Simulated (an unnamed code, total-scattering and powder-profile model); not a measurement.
## Sc3CrN: G(r) from the structure

Space group Pm-3m (no. 221), a = 4.4510 Å.

```
site  atom    x    y    z
  1a    Cr    0    0    0
  3c    Sc  1/2    0  1/2
  1b     N  1/2  1/2  1/2
```

A made-up structure: cell and coordinates come from a PBE relaxation of a made-up starting structure.

G(r) = 4πr[ρ(r) − ρ₀] is calculated in real space: each pair gives a Gaussian of variance (Ui + Uj)(1 − δ₂/r² + Qbroad²r²) and weight bi bj/⟨b⟩², damped by exp(−(Qdamp r)²/2) and cut at Qmax. Settings: X-ray weights (bi = Z), Uiso Cr 0.0076, Sc 0.0089, N 0.0103 Å², Qmax 35 Å⁻¹, Qdamp 0.02 Å⁻¹, Qbroad 0.01 Å⁻¹, δ₂ 2.5 Å², r up to 12.0 Å.

Predict G(r) up to 12 Å.

| maximum (Å) | G (Å⁻²) | heaviest pairs near it |
| --- | --- | --- |
| 2.22 | 0.2 | Sc–N 2.226 Å, 2 per Sc on average |
| 3.15 | 12.1 | Cr–Sc 3.147 Å, 12 per Cr on average; Sc–Sc 3.147 Å, 8 per Sc on average |
| 3.85 | -1.5 | Cr–N 3.855 Å, 8 per Cr on average |

Weights bi bj/⟨b⟩² an atom pair: Cr–Cr 1.63, Cr–Sc 1.43, Cr–N 0.48, Sc–Sc 1.25, Sc–N 0.42, N–N 0.14.

Maxima of clear prominence from the shortest distance on, r in Å (G in Å⁻²): 2.22 (0.2), 3.15 (12.1), 3.85 (-1.5), 4.45 (1.7), 5.45 (11.0), 6.30 (2.2), 7.04 (6.4), 7.71 (-1.7), 8.32 (13.1), 9.44 (6.3), 9.96 (1.8), 10.42 (0.7), 10.92 (0.1), 11.35 (13.2).

The run (unnamed code, cell relaxation, PBE, spin-polarised, Sc3CrN, 5 atoms, k-mesh 6×6×6, cutoff 420 eV) took 17 s on 4 threads of Arm Neoverse V2, shared host.

[Logs are printed without paths, hosts, clocks, repeated set-up lines and the standing remarks that a program may print on its own settings, such as how far it seeks lower states.]

[A formula made up here can match a known compound.]
